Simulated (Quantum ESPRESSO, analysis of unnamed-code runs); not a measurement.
# SiC (P6_3mc):V_Si (Si site 1), the line between charges 0/−1 (Quantum ESPRESSO), part 2 of 2

How strongly does a change of charge (0/−1) at V_Si (Si site 1) couple to the lattice of SiC (P6_3mc)? Model: a cell of 96 host atoms with 1 Si taken out and 1 V put in.

Quantum ESPRESSO 7.5; Quantum ESPRESSO plane-wave DFT, PBE, GBRV 1.5 PBE potentials; two charge states of a defect supercell and the line between their minima.

So far: The starting structure; Relaxation at charge 0; Relaxation at charge −1.

**3. Relaxation at charge −1 (continued)**

Level of this step: Quantum ESPRESSO plane-wave DFT, PBE, GBRV 1.5 PBE potentials; relaxation of all atoms of a defect supercell at fixed charge in a uniform background (Quantum ESPRESSO).

Relaxation path:

```csv
step,energy less that of the first step (eV)
0,0.0000
1,-0.9280
2,-1.1732
3,-1.2178
4,-1.2461
5,-1.2525
6,-1.2573
7,-1.2597
8,-1.2614
9,-1.2624
10,-1.2633
11,-1.2638
12,-1.2641
13,-1.2643
14,-1.2644
15,-1.2644
```

The atoms that moved most (Å):

```csv
atom,dx,dy,dz,length
C67,0.138,-0.054,-0.023,0.150
C45,-0.125,-0.044,-0.037,0.137
C92,0.000,0.126,-0.049,0.135
C88,0.014,-0.005,0.072,0.073
V73,-0.016,0.005,-0.062,0.064
Si30,-0.058,-0.016,0.015,0.062
Si2,-0.042,-0.026,-0.016,0.052
C43,0.009,0.036,-0.037,0.052
```

Levels next to the filling edge at the end (bands from 1, the run's own zero):

```csv
spin,band,energy (eV),filled by count
up,194,9.317,yes
up,195,9.364,yes
up,196,9.364,yes
up,197,11.195,yes
up,198,11.196,yes
up,199,11.551,no
up,200,11.551,no
up,201,11.661,no
up,202,11.716,no
up,203,11.716,no
down,192,9.028,yes
down,193,9.028,yes
down,194,9.336,yes
down,195,9.386,yes
down,196,9.386,yes
down,197,11.622,no
down,198,11.622,no
down,199,11.702,no
down,200,11.705,no
down,201,11.706,no
```

First to last step the energy falls by 1.264 eV; the largest move, 0.15 Å, is that of C67.

**4. Single points along the line**

The straight line between the two minima reduces the change of structure to one coordinate; points past both ends test how harmonic the wells are.

R(λ) = R₀ + λ (R₁ − R₀), centre of mass held: λ = 0 is the minimum of charge −1, λ = 1 that of charge 0. One of the runs, charge 0 at λ = 0:

Contents of pw.in:

```
&CONTROL
  calculation = 'scf'
  prefix = 'pwscf'
  outdir = './tmp'
  pseudo_dir = './pseudo'
  tprnfor = .true.
  disk_io = 'low'
/
&SYSTEM
  ibrav = 0
  nat = 96
  ntyp = 3
  ecutwfc = 45
  ecutrho = 360
  nbnd = 205
  occupations = 'smearing'
  smearing = 'fd'
  degauss = 0.00073499
  nspin = 2
  starting_magnetization(1) = 0.125
  starting_magnetization(2) = 0.125
  starting_magnetization(3) = 0.0385
  tot_magnetization = 1
  nosym = .true.
/
&ELECTRONS
  conv_thr = 1d-07
  electron_maxstep = 100
  mixing_beta = 0.3
  startingpot = 'file'
  startingwfc = 'file'
/
ATOMIC_SPECIES
Si    28.0850 si_pbe_v1.uspp.F.UPF
C     12.0110 c_pbe_v1.2.uspp.F.UPF
V     50.9415 v_pbe_v1.4.uspp.F.UPF
CELL_PARAMETERS angstrom
   9.2789705909    5.3572160377    0.0000000000
  -9.2789705909    5.3572160377    0.0000000000
   0.0000000000    0.0000000000   10.1255625179
ATOMIC_POSITIONS angstrom
Si    -0.0039322183    0.0033128659    5.0587699708
Si    -1.5654043031    2.6674569345    5.0585413381
[... 42 atom lines left out ...]
C     -1.6689050006    4.3950998542    4.3918394726
[... 21 atom lines left out ...]
C      1.6610497383    4.3953469246    4.3916812534
[... 5 atom lines left out ...]
V     -0.0038244714    5.3559968074    4.9862446087
[... 6 atom lines left out ...]
Si     1.5381882334    6.2464984437    7.5956907045
[... 7 atom lines left out ...]
C     -0.0041266670    5.3561314263    7.0330923384
[... 3 atom lines left out ...]
C     -0.0038093094    7.2784294439    4.3921141999
[... 3 atom lines left out ...]
C     -0.0037564808    8.9251382473    9.4962967614
K_POINTS gamma
```

Launch:

```
> OMP_NUM_THREADS=1 mpirun -n 8 pw.x -in pw.in > pw.out
```

Output:

```text
[shortened: banners, details of potentials and solvers, and blank lines are left out]
[banner, memory and clock lines left out]
     gamma-point specific algorithms are used
     one sub-group per band group will be used
     bravais-lattice index     =            0
     lattice parameter (alat)  =      20.2473  a.u.
     unit-cell volume          =    6793.3613 (a.u.)^3
     number of atoms/cell      =           96
     number of atomic types    =            3
     number of electrons       =       393.00 (up: 197.00, down: 196.00)
     number of Kohn-Sham states=          205
     kinetic-energy cutoff     =      45.0000  Ry
     charge density cutoff     =     360.0000  Ry
     scf convergence threshold =      1.0E-07
     mixing beta               =       0.3000
     number of iterations used =            8  plain     mixing
     Exchange-correlation=  SLA  PW   PBX  PBC
                           (   1   4   3   4   0   0   0)
     crystal axes: (cart. coord. in units of alat)
[...]
total energy              =   -1147.78868484 Ry
     estimated scf accuracy    <       3.75041728 Ry
     total magnetization       =     1.00 Bohr mag/cell
[...]
iteration # 14     ecut=    45.00 Ry     beta= 0.30
[...]
k = 0.0000 0.0000 0.0000 ( 17331 PWs)   bands (ev):
   -54.6029 -28.6564 -28.4273 -28.3708  -5.9005  -4.7531  -4.7172  -4.5482
[...]
k = 0.0000 0.0000 0.0000 ( 17331 PWs)   bands (ev):
   -53.6241 -28.2332 -27.1912 -27.1235  -5.8997  -4.7526  -4.7170  -4.5485
[...]
the spin up/dw Fermi energies are    10.5360   10.4926 ev
!    total energy              =   -1148.88131877 Ry
     estimated scf accuracy    <       0.00000008 Ry
[...]
total magnetization       =     1.00 Bohr mag/cell
     absolute magnetization    =     1.32 Bohr mag/cell
     convergence has been achieved in  14 iterations
     Forces acting on atoms (cartesian axes, Ry/au):
     atom    1 type  1   force =    -0.00001252    0.00201419    0.00612545
[...]
Total force =     0.121132     Total SCF correction =     0.000454
```

Energies over each state's relaxed minimum (eV):

```csv
λ,Q (amu½ Å),charge 0,charge −1
-0.5,-0.290,0.3658,0.0368
0,0.000,0.1634,0.0000
0.33,0.191,0.0734,0.0156
0.67,0.389,0.0177,0.0636
1,0.580,0.0000,0.1398
1.5,0.870,0.0426,0.3073
```

**5. Configuration-coordinate diagram**

Each curve is fitted by a parabola E = ½ Ω² Q² through its minimum; S = relaxation energy / ħΩ.

ΔQ = 0.580 amu½ Å, ΔR = 0.134 Å, modal mass 18.7 amu.

```csv
state,ħΩ (meV),relaxation energy (eV),S,largest miss (meV)
charge 0,63.6,0.163,2.57,1.8
charge −1,58.4,0.140,2.39,2.4
```

**6. Outcome**

```
ΔQ                                  : 0.58 amu½ Å
relaxation energy of charge 0       : 0.16 eV
relaxation energy of charge minus 1 : 0.14 eV
Huang–Rhys factor of charge minus 1 : 2.4
```

**Reading.** The change of charge moves the atoms by ΔQ = 0.58 amu½ Å, and the cell's lattice takes up 0.16 eV (charge 0) and 0.14 eV (charge −1). From the minimum of charge −1 to that of charge 0 the largest moves are 0.05 to 0.06 Å, by 3 C atoms, 2.0 Å from the defect's centre. These are differences at fixed charge from uncorrected cell energies; ions beyond the cell can't answer, so in an ionic host they are too small. No level is placed here, since that needs the host's edges and a correction. Limits: one start from small random displacements, which can miss a deeper distorted minimum; one cell of 96 atoms at the zone centre, images 10.1 Å apart; that one point can miss the host's band edges, so a level near an edge may be bound by the sampling alone; PBE makes the gap too small and tends to spread out bound carriers.

[Logs are printed without paths, hosts, clocks, repeated set-up lines and the standing remarks that a program may print on its own settings, such as how far it seeks lower states.]

[Hosts, paths, dates, database ids (printed as entryN), source tags and the programs' standing remarks are cut or masked in the printed files.]
